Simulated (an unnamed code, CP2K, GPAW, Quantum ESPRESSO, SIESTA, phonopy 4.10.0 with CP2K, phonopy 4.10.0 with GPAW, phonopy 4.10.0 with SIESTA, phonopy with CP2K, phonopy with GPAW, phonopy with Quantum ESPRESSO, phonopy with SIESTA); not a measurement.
# ScW (Pm-3m): zone-centre modes from displaced atoms, part 2 of 2

Aim: the zone-centre modes of ScW (Pm-3m) from the forces on displaced atoms, in more than one program.

Quantum ESPRESSO 7.5; DFT PBE, scalar-relativistic, plane waves, JTH PAW pseudopotentials (first level; the others are named where they enter).

So far, highest optical zone-centre mode (no LO-TO term) (cm⁻¹): step 5 (from forces to phonons, Quantum ESPRESSO PBE (own cell)) 224.

The structure was built from a prototype and need not be the compound's stable phase.

**7. Force constants by phonopy, GPAW PBE**

Level of this step: DFT PBE, scalar-relativistic, plane waves, GPAW PAW setups (phonopy 4.10.0 with GPAW).

phonons.py

```python
import numpy as np
import phonopy

ph = phonopy.load('phonopy_disp.yaml', produce_fc=False, is_nac=False)
f = np.load('forces.npy')
ph.forces = f - f.mean(axis=1, keepdims=True)
ph.produce_force_constants()
ph.symmetrize_force_constants()
ph.run_qpoints([[0, 0, 0]])
print('THz', np.round(ph.qpoints.frequencies[0], 3))
ph.set_irreps([0, 0, 0], degeneracy_tolerance=0.05)
ph.show_irreps()
```

Run with:

```
$ python phonons.py
```

The program printed:

```text
THz [0.    0.    0.    6.684 6.684 6.684]

-------------------------------
  Irreducible representations
-------------------------------
q-point: [0. 0. 0.]
Point group: m-3m
Point group at q-point: m-3m

Original rotation matrices:

     1         2         3         4         5         6
 --------  --------  --------  --------  --------  --------
  1  0  0  -1  0  0   0 -1  0   0  1  0  -1  0  0   1  0  0
  0  1  0   0 -1  0   1  0  0  -1  0  0   0 -1  0   0  1  0
  0  0  1   0  0 -1   0  0  1   0  0 -1   0  0  1   0  0 -1

     7         8         9        10        11        12
 --------  --------  --------  --------  --------  --------
  0  1  0   0 -1  0   1  0  0  -1  0  0   0 -1  0   0  1  0
 -1  0  0   1  0  0   0 -1  0   0  1  0  -1  0  0   1  0  0
  0  0  1   0  0 -1   0  0 -1   0  0  1   0  0 -1   0  0  1

    13        14        15        16        17        18
 --------  --------  --------  --------  --------  --------
 -1  0  0   1  0  0   0  1  0   0 -1  0   0  0  1   0  0 -1
  0  1  0   0 -1  0   1  0  0  -1  0  0   1  0  0  -1  0  0
  0  0 -1   0  0  1   0  0 -1   0  0  1   0  1  0   0 -1  0

    19        20        21        22        23        24
 --------  --------  --------  --------  --------  --------
  0  0  1   0  0 -1   0  0  1   0  0 -1   0  0  1   0  0 -1
  0 -1  0   0  1  0  -1  0  0   1  0  0   0  1  0   0 -1  0
  1  0  0  -1  0  0   0 -1  0   0  1  0  -1  0  0   1  0  0

    25        26        27        28        29        30
 --------  --------  --------  --------  --------  --------
  0  0 -1   0  0  1   0  0 -1   0  0  1   0  0 -1   0  0  1
  1  0  0  -1  0  0   0 -1  0   0  1  0  -1  0  0   1  0  0
  0 -1  0   0  1  0  -1  0  0   1  0  0   0  1  0   0 -1  0

    31        32        33        34        35        36
 --------  --------  --------  --------  --------  --------
  0  0 -1   0  0  1   0  1  0   0 -1  0   1  0  0  -1  0  0
[...]
37        38        39        40        41        42
 --------  --------  --------  --------  --------  --------
[...]
43        44        45        46        47        48
 --------  --------  --------  --------  --------  --------
[...]
Transformation matrix:

 1.000  0.000  0.000
 0.000  1.000  0.000
 0.000  0.000  1.000

Rotation matrices after transformation matrix:

     E         i        C4        S4       C4^2       sgh
 --------  --------  --------  --------  --------  --------
[...]
C4        S4       C4^2       sgh       C2        sgd
 --------  --------  --------  --------  --------  --------
[...]
C4^2       sgh       C2        sgd       C3        S6
 --------  --------  --------  --------  --------  --------
[...]
C2        sgd       C3        S6        C4        S4
 --------  --------  --------  --------  --------  --------
[...]
C3        S6        C2        sgd       C3        S6
 --------  --------  --------  --------  --------  --------
[...]
C4        S4        C3        S6        C4        S4
 --------  --------  --------  --------  --------  --------
[...]
0  1  0   0 -1  0   0  0  1   0  0 -1   0  0  1   0  0 -1
  1  0  0  -1  0  0   1  0  0  -1  0  0   0 -1  0   0  1  0

    C3        S6        C2        sgd       C3        S6
 --------  --------  --------  --------  --------  --------
  0 -1  0   0  1  0  -1  0  0   1  0  0   0 -1  0   0  1  0
  0  0  1   0  0 -1   0  0  1   0  0 -1   0  0 -1   0  0  1
 -1  0  0   1  0  0   0  1  0   0 -1  0   1  0  0  -1  0  0

    C2        sgd       C3        S6        C4        S4
 --------  --------  --------  --------  --------  --------
 -1  0  0   1  0  0   0  1  0   0 -1  0   1  0  0  -1  0  0
  0  0 -1   0  0  1   0  0 -1   0  0  1   0  0 -1   0  0  1
  0 -1  0   0  1  0  -1  0  0   1  0  0   0  1  0   0 -1  0

Character table:

  1 (   0.000): T1u
    ( 3,   0.0) ( 3, 180.0) ( 1,   0.0) ( 1, 180.0) ( 1, 180.0) ( 1,   0.0)
    ( 1,   0.0) ( 1, 180.0) ( 1, 180.0) ( 1,   0.0) ( 1, 180.0) ( 1,   0.0)
    ( 1, 180.0) ( 1,   0.0) ( 1, 180.0) ( 1,   0.0) ( 0,   0.0) ( 0,   0.0)
    ( 1, 180.0) ( 1,   0.0) ( 0,   0.0) ( 0,   0.0) ( 1,   0.0) ( 1, 180.0)
    ( 0,   0.0) ( 0,   0.0) ( 1, 180.0) ( 1,   0.0) ( 0,   0.0) ( 0,   0.0)
    ( 1,   0.0) ( 1, 180.0) ( 0,   0.0) ( 0,   0.0) ( 1,   0.0) ( 1, 180.0)
    ( 0,   0.0) ( 0,   0.0) ( 1, 180.0) ( 1,   0.0) ( 0,   0.0) ( 0,   0.0)
    ( 1, 180.0) ( 1,   0.0) ( 0,   0.0) ( 0,   0.0) ( 1,   0.0) ( 1, 180.0)

  4 (   6.684): T1u
    ( 3,   0.0) ( 3, 180.0) ( 1,   0.0) ( 1, 180.0) ( 1, 180.0) ( 1,   0.0)
    ( 1,   0.0) ( 1, 180.0) ( 1, 180.0) ( 1,   0.0) ( 1, 180.0) ( 1,   0.0)
    ( 1, 180.0) ( 1,   0.0) ( 1, 180.0) ( 1,   0.0) ( 0,   0.0) ( 0,   0.0)
    ( 1, 180.0) ( 1,   0.0) ( 0,   0.0) ( 0,   0.0) ( 1,   0.0) ( 1, 180.0)
    ( 0,   0.0) ( 0,   0.0) ( 1, 180.0) ( 1,   0.0) ( 0,   0.0) ( 0,   0.0)
    ( 1,   0.0) ( 1, 180.0) ( 0,   0.0) ( 0,   0.0) ( 1,   0.0) ( 1, 180.0)
    ( 0,   0.0) ( 0,   0.0) ( 1, 180.0) ( 1,   0.0) ( 0,   0.0) ( 0,   0.0)
    ( 1, 180.0) ( 1,   0.0) ( 0,   0.0) ( 0,   0.0) ( 1,   0.0) ( 1, 180.0)
```

Numbers from this step:

```
highest optical zone-centre mode (no LO-TO term) : 222.9 cm⁻¹
lowest optical zone-centre mode                  : 222.9 cm⁻¹
```

No LO-TO term; unit eigenvectors of the mass-weighted matrix. Modes at Γ, with each element's share of the kinetic energy:

| mode | frequency (cm⁻¹) | symmetry | Sc % | W % |
| --- | --- | --- | --- | --- |
| 1 | 0.0 | T1u | 20 | 80 |
| 2 | 0.0 | T1u | 20 | 80 |
| 3 | 0.0 | T1u | 20 | 80 |
| 4 | 222.9 | T1u | 80 | 20 |
| 5 | 222.9 | T1u | 80 | 20 |
| 6 | 222.9 | T1u | 80 | 20 |

The highest optical mode goes from 224.4 cm⁻¹ in the first level to 222.9 cm⁻¹ in the same cell.

**8. Side by side: Quantum ESPRESSO PBE JTH PAW 40 (own cell) and GPAW PBE 500**

Modes are matched by rank at each shared wavevector, so modes of unlike symmetry can be paired where their order differs.

Numbers from this step:

```
root-mean-square difference : 1.47 cm⁻¹
largest difference          : 1.47 cm⁻¹
```

Mode numbers are those of the first run; the acoustic modes at Γ are left out. Frequencies side by side, by row:

| q (reciprocal lattice) | mode | Quantum ESPRESSO PBE JTH PAW 40 (own cell) (cm⁻¹) | GPAW PBE 500 (cm⁻¹) |
| --- | --- | --- | --- |
| 0 0 0 | 4 | 224.4 | 222.9 |
| 0 0 0 | 5 | 224.4 | 222.9 |
| 0 0 0 | 6 | 224.4 | 222.9 |

The largest difference on the solved modes is 1.47 cm⁻¹, 0.66 % of the first level's highest frequency.

**9. Displaced cells, SIESTA PBE TZP**

Strictly confined atomic orbitals (TZP) keep the basis small; forces then carry an error of the basis and a ripple from the real-space grid.

This step: DFT PBE, numerical atomic orbitals (TZP), PseudoDojo norm-conserving pseudopotentials converted to PSML (SIESTA 5.4.2).

forces.py

```python
import os
import numpy as np
from ase.io import read, write
from ase.units import Rydberg
from ase.calculators.siesta import Siesta
from ase.calculators.siesta.parameters import Species
from glob import glob

def calculator(label):
    return Siesta(label='siesta', directory=label, command='mpirun -n 4 siesta < PREFIX.fdf > PREFIX.out', xc='PBE', basis_set='TZP',
                  energy_shift=0.005 * Rydberg, mesh_cutoff=800 * Rydberg, spin='non-polarized', pseudo_path=os.path.abspath('pseudo'), symlink_pseudos=True,
                  species=[Species(symbol=e, basis_set='TZP', pseudopotential=e + '.psml') for e in ['Sc', 'W']],
                  fdf_arguments={'kgrid.MonkhorstPack': ['12 0 0 0.0', '0 12 0 0.0', '0 0 12 0.0'], 'SCF.DM.Tolerance': 1e-6, 'MaxSCFIterations': 200, 'SCF.MustConverge': True,
                                 'ElectronicTemperature': '0.1 eV', 'SCF.Mixer.Weight': 0.2, 'SCF.Mixer.History': 8, 'Diag.ParallelOverK': True,
                                 'Grid.CellSampling': ['0.5 0.5 0.0', '0.5 0.0 0.5', '0.0 0.5 0.5']})

forces = []
for name in sorted(glob('POSCAR-*')):
    atoms = read(name, format='vasp')
    atoms.calc = calculator(name.replace('POSCAR', 'disp'))
    forces.append(atoms.get_forces())
    print(name, 'energy', round(atoms.get_potential_energy(), 6), 'eV  largest force', round(float(abs(forces[-1]).max()), 5), 'eV/A', flush=True)
np.save('forces.npy', np.array(forces))
```

POSCAR

```
Sc W 
 1.0000000000000000
     3.3256382000000011    0.0000000000000000    0.0000000000000000
     0.0000000000000000    3.3256382000000011    0.0000000000000000
     0.0000000000000000    0.0000000000000000    3.3256382000000011
 Sc  W  
   1   1
Direct
  0.0000000000000000  0.0000000000000000  0.0000000000000000
  0.5000000000000000  0.5000000000000000  0.5000000000000000
```

displace.py

```python
import phonopy
from phonopy.interface.calculator import read_crystal_structure, write_supercells_with_displacements

cell, info = read_crystal_structure('POSCAR', interface_mode='vasp')
ph = phonopy.Phonopy(cell, supercell_matrix=[1, 1, 1], primitive_matrix='P')
ph.generate_displacements(distance=0.02)
write_supercells_with_displacements('vasp', ph.supercell, ph.supercells_with_displacements)
ph.save('phonopy_disp.yaml')
print(len(ph.supercells_with_displacements), 'displaced supercells of', len(ph.supercell), 'atoms')
```

Run with:

```
$ python displace.py
$ python forces.py
```

The program printed:

```text
POSCAR-001 energy -3378.972676 eV  largest force 0.14833 eV/A
POSCAR-002 energy -3378.972658 eV  largest force 0.14929 eV/A
```

Numbers from this step:

```
net force left over, by displaced cell : 5.00e-4, 9.00e-4 eV/Å
```

The largest force component is 0.15 eV/Å.

**10. From forces to phonons, SIESTA PBE TZP**

phonons.py is that of step 7.

Run with:

```
$ python phonons.py
```

The program printed:

```text
THz [-0.     0.     0.     7.087  7.087  7.087]

-------------------------------
  Irreducible representations
-------------------------------
q-point: [0. 0. 0.]
Point group: m-3m
Point group at q-point: m-3m

Original rotation matrices:

     1         2         3         4         5         6
 --------  --------  --------  --------  --------  --------
  1  0  0  -1  0  0   0 -1  0   0  1  0  -1  0  0   1  0  0
  0  1  0   0 -1  0   1  0  0  -1  0  0   0 -1  0   0  1  0
  0  0  1   0  0 -1   0  0  1   0  0 -1   0  0  1   0  0 -1

     7         8         9        10        11        12
 --------  --------  --------  --------  --------  --------
[...]
13        14        15        16        17        18
 --------  --------  --------  --------  --------  --------
[...]
37        38        39        40        41        42
[...]
43        44        45        46        47        48
[...]
Transformation matrix:

 1.000  0.000  0.000
 0.000  1.000  0.000
 0.000  0.000  1.000

[...]
C4        S4       C4^2       sgh       C2        sgd
[...]
C4^2       sgh       C2        sgd       C3        S6
[...]
C2        sgd       C3        S6        C4        S4
[...]
C3        S6        C2        sgd       C3        S6
[...]
C4        S4        C3        S6        C4        S4
[...]
C3        S6        C2        sgd       C3        S6
 --------  --------  --------  --------  --------  --------
[...]
C2        sgd       C3        S6        C4        S4
 --------  --------  --------  --------  --------  --------
[...]
0  0 -1   0  0  1   0  0 -1   0  0  1   0  0 -1   0  0  1
  0 -1  0   0  1  0  -1  0  0   1  0  0   0  1  0   0 -1  0

Character table:

  1 (  -0.000): T1u
    ( 3,   0.0) ( 3, 180.0) ( 1,   0.0) ( 1, 180.0) ( 1, 180.0) ( 1,   0.0)
    ( 1,   0.0) ( 1, 180.0) ( 1, 180.0) ( 1,   0.0) ( 1, 180.0) ( 1,   0.0)
    ( 1, 180.0) ( 1,   0.0) ( 1, 180.0) ( 1,   0.0) ( 0,   0.0) ( 0,   0.0)
[...]
4 (   7.087): T1u
[...]
( 0,   0.0) ( 0,   0.0) ( 1, 180.0) ( 1,   0.0) ( 0,   0.0) ( 0,   0.0)
    ( 1, 180.0) ( 1,   0.0) ( 0,   0.0) ( 0,   0.0) ( 1,   0.0) ( 1, 180.0)
```

Worked out from the results:

| Quantity | Value |
| --- | --- |
| highest optical zone-centre mode (no LO-TO term) | 236.4 cm⁻¹ |
| lowest optical zone-centre mode | 236.4 cm⁻¹ |

No LO-TO term; unit eigenvectors of the mass-weighted matrix. Modes at Γ, with each element's share of the kinetic energy:

| mode | frequency (cm⁻¹) | symmetry | Sc % | W % |
| --- | --- | --- | --- | --- |
| 1 | 0.0 | T1u | 20 | 80 |
| 2 | 0.0 | T1u | 20 | 80 |
| 3 | 0.0 | T1u | 20 | 80 |
| 4 | 236.4 | T1u | 80 | 20 |
| 5 | 236.4 | T1u | 80 | 20 |
| 6 | 236.4 | T1u | 80 | 20 |

The highest optical mode goes from 224 cm⁻¹ in the first level to 236 cm⁻¹ in the same cell.

**11. The two compared: Quantum ESPRESSO PBE JTH PAW 40 (own cell) and SIESTA PBE TZP**

Worked out from the results:

| Property | Result |
| --- | --- |
| root-mean-square difference | 11.98 cm⁻¹ |
| largest difference | 11.98 cm⁻¹ |

Optical modes, paired by symmetry label. Frequencies side by side, by row:

| q (reciprocal lattice) | mode | Quantum ESPRESSO PBE JTH PAW 40 (own cell) (cm⁻¹) | SIESTA PBE TZP (cm⁻¹) |
| --- | --- | --- | --- |
| 0 0 0 | 4 | 224.4 | 236.4 |
| 0 0 0 | 5 | 224.4 | 236.4 |
| 0 0 0 | 6 | 224.4 | 236.4 |

The largest difference on the solved modes is 12.0 cm⁻¹, 5.3 % of the first level's highest frequency, on a mode that goes from 224 to 236 cm⁻¹.

**12. Displaced cells, CP2K PBE DZVP-MOLOPT-SR-GTH**

Gaussian orbitals (DZVP-MOLOPT-SR-GTH) carry the states and a plane-wave grid the density; both limit the forces.

This step: DFT PBE, Gaussian and plane waves, DZVP-MOLOPT-SR-GTH basis, GTH pseudopotentials (CP2K 2026.2).

forces.py

```python
import os
import numpy as np
from ase.io import read, write
from ase.units import Rydberg
from ase.calculators.cp2k import CP2K
from glob import glob

INP = '''&FORCE_EVAL
 &DFT
  &XC
   &XC_FUNCTIONAL PBE
   &END
  &END
  &MGRID
   REL_CUTOFF 60
  &END
  &QS
   EPS_DEFAULT 1E-12
  &END
  &KPOINTS
   SCHEME MONKHORST-PACK 12 12 12
   GAMMA_CENTERED T
  &END
  &SCF
   EPS_SCF 2E-8
   SCF_GUESS ATOMIC
   ADDED_MOS 8
   &DIAGONALIZATION
   &END
   &MIXING
    METHOD BROYDEN_MIXING
    ALPHA 0.2
    NBUFFER 10
   &END
   &SMEAR
    METHOD FERMI_DIRAC
    ELECTRONIC_TEMPERATURE 1160
   &END
  &END
 &END
&END'''

def calculator(label):
    return CP2K(command='mpirun -n 4 cp2k.psmp -s', label=label, xc=None, basis_set='DZVP-MOLOPT-SR-GTH', basis_set_file='BASIS_MOLOPT',
                potential_file='GTH_POTENTIALS', pseudo_potential='GTH-PBE', cutoff=800 * Rydberg, max_scf=200,
                stress_tensor=False, print_level='MEDIUM', inp=INP)

forces = []
for name in sorted(glob('POSCAR-*')):
    atoms = read(name, format='vasp')
    atoms.calc = calculator(name.replace('POSCAR', 'disp'))
    forces.append(atoms.get_forces())
    print(name, 'energy', round(atoms.get_potential_energy(), 6), 'eV  largest force', round(float(abs(forces[-1]).max()), 5), 'eV/A', flush=True)
    atoms.calc.close()
np.save('forces.npy', np.array(forces))
```

POSCAR is that of step 9.

displace.py is that of step 9.

Run with:

```
$ python displace.py
$ python forces.py
```

The program printed:

```text
POSCAR-001 energy -3125.898586 eV  largest force 0.13246 eV/A
POSCAR-002 energy -3125.898582 eV  largest force 0.13246 eV/A
```

Numbers from this step:

```
net force left over, by displaced cell : 2.00e-4, 1.20e-4 eV/Å
```

The largest force component is 0.13 eV/Å.

**13. Force constants by phonopy, CP2K PBE DZVP-MOLOPT-SR-GTH**

phonons.py is that of step 10.

Run with:

```
$ python phonons.py
```

The program printed:

```text
THz [-0.    -0.     0.     6.692  6.692  6.692]

-------------------------------
  Irreducible representations
-------------------------------
q-point: [0. 0. 0.]
Point group: m-3m
Point group at q-point: m-3m

Original rotation matrices:

     1         2         3         4         5         6
 --------  --------  --------  --------  --------  --------
  1  0  0  -1  0  0   0 -1  0   0  1  0  -1  0  0   1  0  0
  0  1  0   0 -1  0   1  0  0  -1  0  0   0 -1  0   0  1  0
  0  0  1   0  0 -1   0  0  1   0  0 -1   0  0  1   0  0 -1

     7         8         9        10        11        12
 --------  --------  --------  --------  --------  --------
[...]
13        14        15        16        17        18
 --------  --------  --------  --------  --------  --------
[...]
37        38        39        40        41        42
[...]
43        44        45        46        47        48
[...]
Transformation matrix:

 1.000  0.000  0.000
 0.000  1.000  0.000
 0.000  0.000  1.000

[...]
C4        S4       C4^2       sgh       C2        sgd
[...]
C4^2       sgh       C2        sgd       C3        S6
[...]
C2        sgd       C3        S6        C4        S4
[...]
C3        S6        C2        sgd       C3        S6
[...]
C4        S4        C3        S6        C4        S4
[...]
C3        S6        C2        sgd       C3        S6
 --------  --------  --------  --------  --------  --------
[...]
C2        sgd       C3        S6        C4        S4
 --------  --------  --------  --------  --------  --------
[...]
0  0 -1   0  0  1   0  0 -1   0  0  1   0  0 -1   0  0  1
  0 -1  0   0  1  0  -1  0  0   1  0  0   0  1  0   0 -1  0

Character table:

  1 (  -0.000): T1u
    ( 3,   0.0) ( 3, 180.0) ( 1,   0.0) ( 1, 180.0) ( 1, 180.0) ( 1,   0.0)
    ( 1,   0.0) ( 1, 180.0) ( 1, 180.0) ( 1,   0.0) ( 1, 180.0) ( 1,   0.0)
    ( 1, 180.0) ( 1,   0.0) ( 1, 180.0) ( 1,   0.0) ( 0,   0.0) ( 0,   0.0)
[...]
4 (   6.692): T1u
[...]
( 0,   0.0) ( 0,   0.0) ( 1, 180.0) ( 1,   0.0) ( 0,   0.0) ( 0,   0.0)
    ( 1, 180.0) ( 1,   0.0) ( 0,   0.0) ( 0,   0.0) ( 1,   0.0) ( 1, 180.0)
```

Numbers from this step:

| Quantity | Value |
| --- | --- |
| highest optical zone-centre mode (no LO-TO term) | 223.2 cm⁻¹ |
| lowest optical zone-centre mode | 223.2 cm⁻¹ |

No LO-TO term; unit eigenvectors of the mass-weighted matrix. Modes at Γ, with each element's share of the kinetic energy:

| mode | frequency (cm⁻¹) | symmetry | Sc % | W % |
| --- | --- | --- | --- | --- |
| 1 | 0.0 | T1u | 20 | 80 |
| 2 | 0.0 | T1u | 20 | 80 |
| 3 | 0.0 | T1u | 20 | 80 |
| 4 | 223.2 | T1u | 80 | 20 |
| 5 | 223.2 | T1u | 80 | 20 |
| 6 | 223.2 | T1u | 80 | 20 |

The highest optical mode goes from 224.4 cm⁻¹ in the first level to 223.2 cm⁻¹ in the same cell.

**14. The two compared: Quantum ESPRESSO PBE JTH PAW 40 (own cell) and CP2K PBE DZVP-MOLOPT-SR-GTH 800**

Modes are paired by rank here, not by symmetry.

Worked out from the results:

- root-mean-square difference: 1.19 cm⁻¹
- largest difference: 1.19 cm⁻¹

Mode numbers are those of the first run; the acoustic modes at Γ are left out. Frequencies side by side, by row:

| q (reciprocal lattice) | mode | Quantum ESPRESSO PBE JTH PAW 40 (own cell) (cm⁻¹) | CP2K PBE DZVP-MOLOPT-SR-GTH 800 (cm⁻¹) |
| --- | --- | --- | --- |
| 0 0 0 | 4 | 224.4 | 223.2 |
| 0 0 0 | 5 | 224.4 | 223.2 |
| 0 0 0 | 6 | 224.4 | 223.2 |

The largest difference on the solved modes is 1.19 cm⁻¹, 0.53 % of the first level's highest frequency.

**15. The ladder**

Results are set side by side.

Optical modes at the zone centre, no LO-TO term. Levels:

| level | volume (Å³/atom) | highest (cm⁻¹) | median (cm⁻¹) | lowest optical (cm⁻¹) | imaginary modes |
| --- | --- | --- | --- | --- | --- |
| Quantum ESPRESSO PBE JTH PAW 40 (own cell) | 18.39 | 224.4 | 224.4 | 224.4 | 0 |
| GPAW PBE 500 | 18.39 | 222.9 | 222.9 | 222.9 | 0 |
| SIESTA PBE TZP | 18.39 | 236.4 | 236.4 | 236.4 | 0 |
| CP2K PBE DZVP-MOLOPT-SR-GTH 800 | 18.39 | 223.2 | 223.2 | 223.2 | 0 |

The highest mode spans 222.9 to 236.4 cm⁻¹ over the rows.

**16. Outcome**

- space group after relaxation: Pm-3m
- highest and lowest optical mode, Quantum ESPRESSO PBE JTH PAW 40 (own cell): 224 and 224 cm⁻¹
- highest and lowest optical mode, GPAW PBE 500: 223 and 223 cm⁻¹
- highest and lowest optical mode, SIESTA PBE TZP: 236 and 236 cm⁻¹
- highest and lowest optical mode, CP2K PBE DZVP-MOLOPT-SR-GTH 800: 223 and 223 cm⁻¹
- highest optical zone-centre mode (no LO-TO term) (first level): 224.4 cm⁻¹

**Reading.** With Quantum ESPRESSO PBE the optical modes of ScW at the zone centre lie at 224 cm⁻¹, so it is stable at Γ. In the first level's cell, CP2K PBE DZVP-MOLOPT-SR-GTH 800 misses Quantum ESPRESSO PBE JTH PAW 40 by 0.53 %, and SIESTA PBE TZP, the farthest, misses it by 5.3 % of its highest frequency (root mean square). Of the further levels GPAW PBE 500 and CP2K PBE DZVP-MOLOPT-SR-GTH 800 stand closest, 0.12 % apart by the same measure, nearer to each other than either is to the first. Where modes are paired by rank, a crossing of modes can hide larger changes than these shares show. No row of the table has an imaginary mode at the zone centre; other wavevectors were not solved. These are harmonic frequencies at zero temperature: anharmonic shifts and linewidths and thermal expansion are left out. Spin-orbit coupling is left out, which can matter for the heavy elements here. In a metal the frequencies hang on the k mesh and the smearing, most of all near Kohn anomalies. The runs are without spin polarisation, although the cell has an odd electron count or an open d or f shell, so a magnetic state was not tested. The structure is a hypothetical one, built on a prototype. The electrons are smeared by 0.0999611 and 0.1 eV in the forces, which acts like an electron temperature; in a metal or semimetal, modes can move by several per cent with it and with the k mesh.

[Host names and launcher messages were left out of these logs when they were recorded.]

[Logs are printed without paths, hosts, clocks, repeated set-up lines and the standing remarks that a program may print on its own settings, such as how far it seeks lower states.]

[Hosts, paths, dates, database ids (printed as entryN), source tags and the programs' standing remarks are cut or masked in the printed files.]
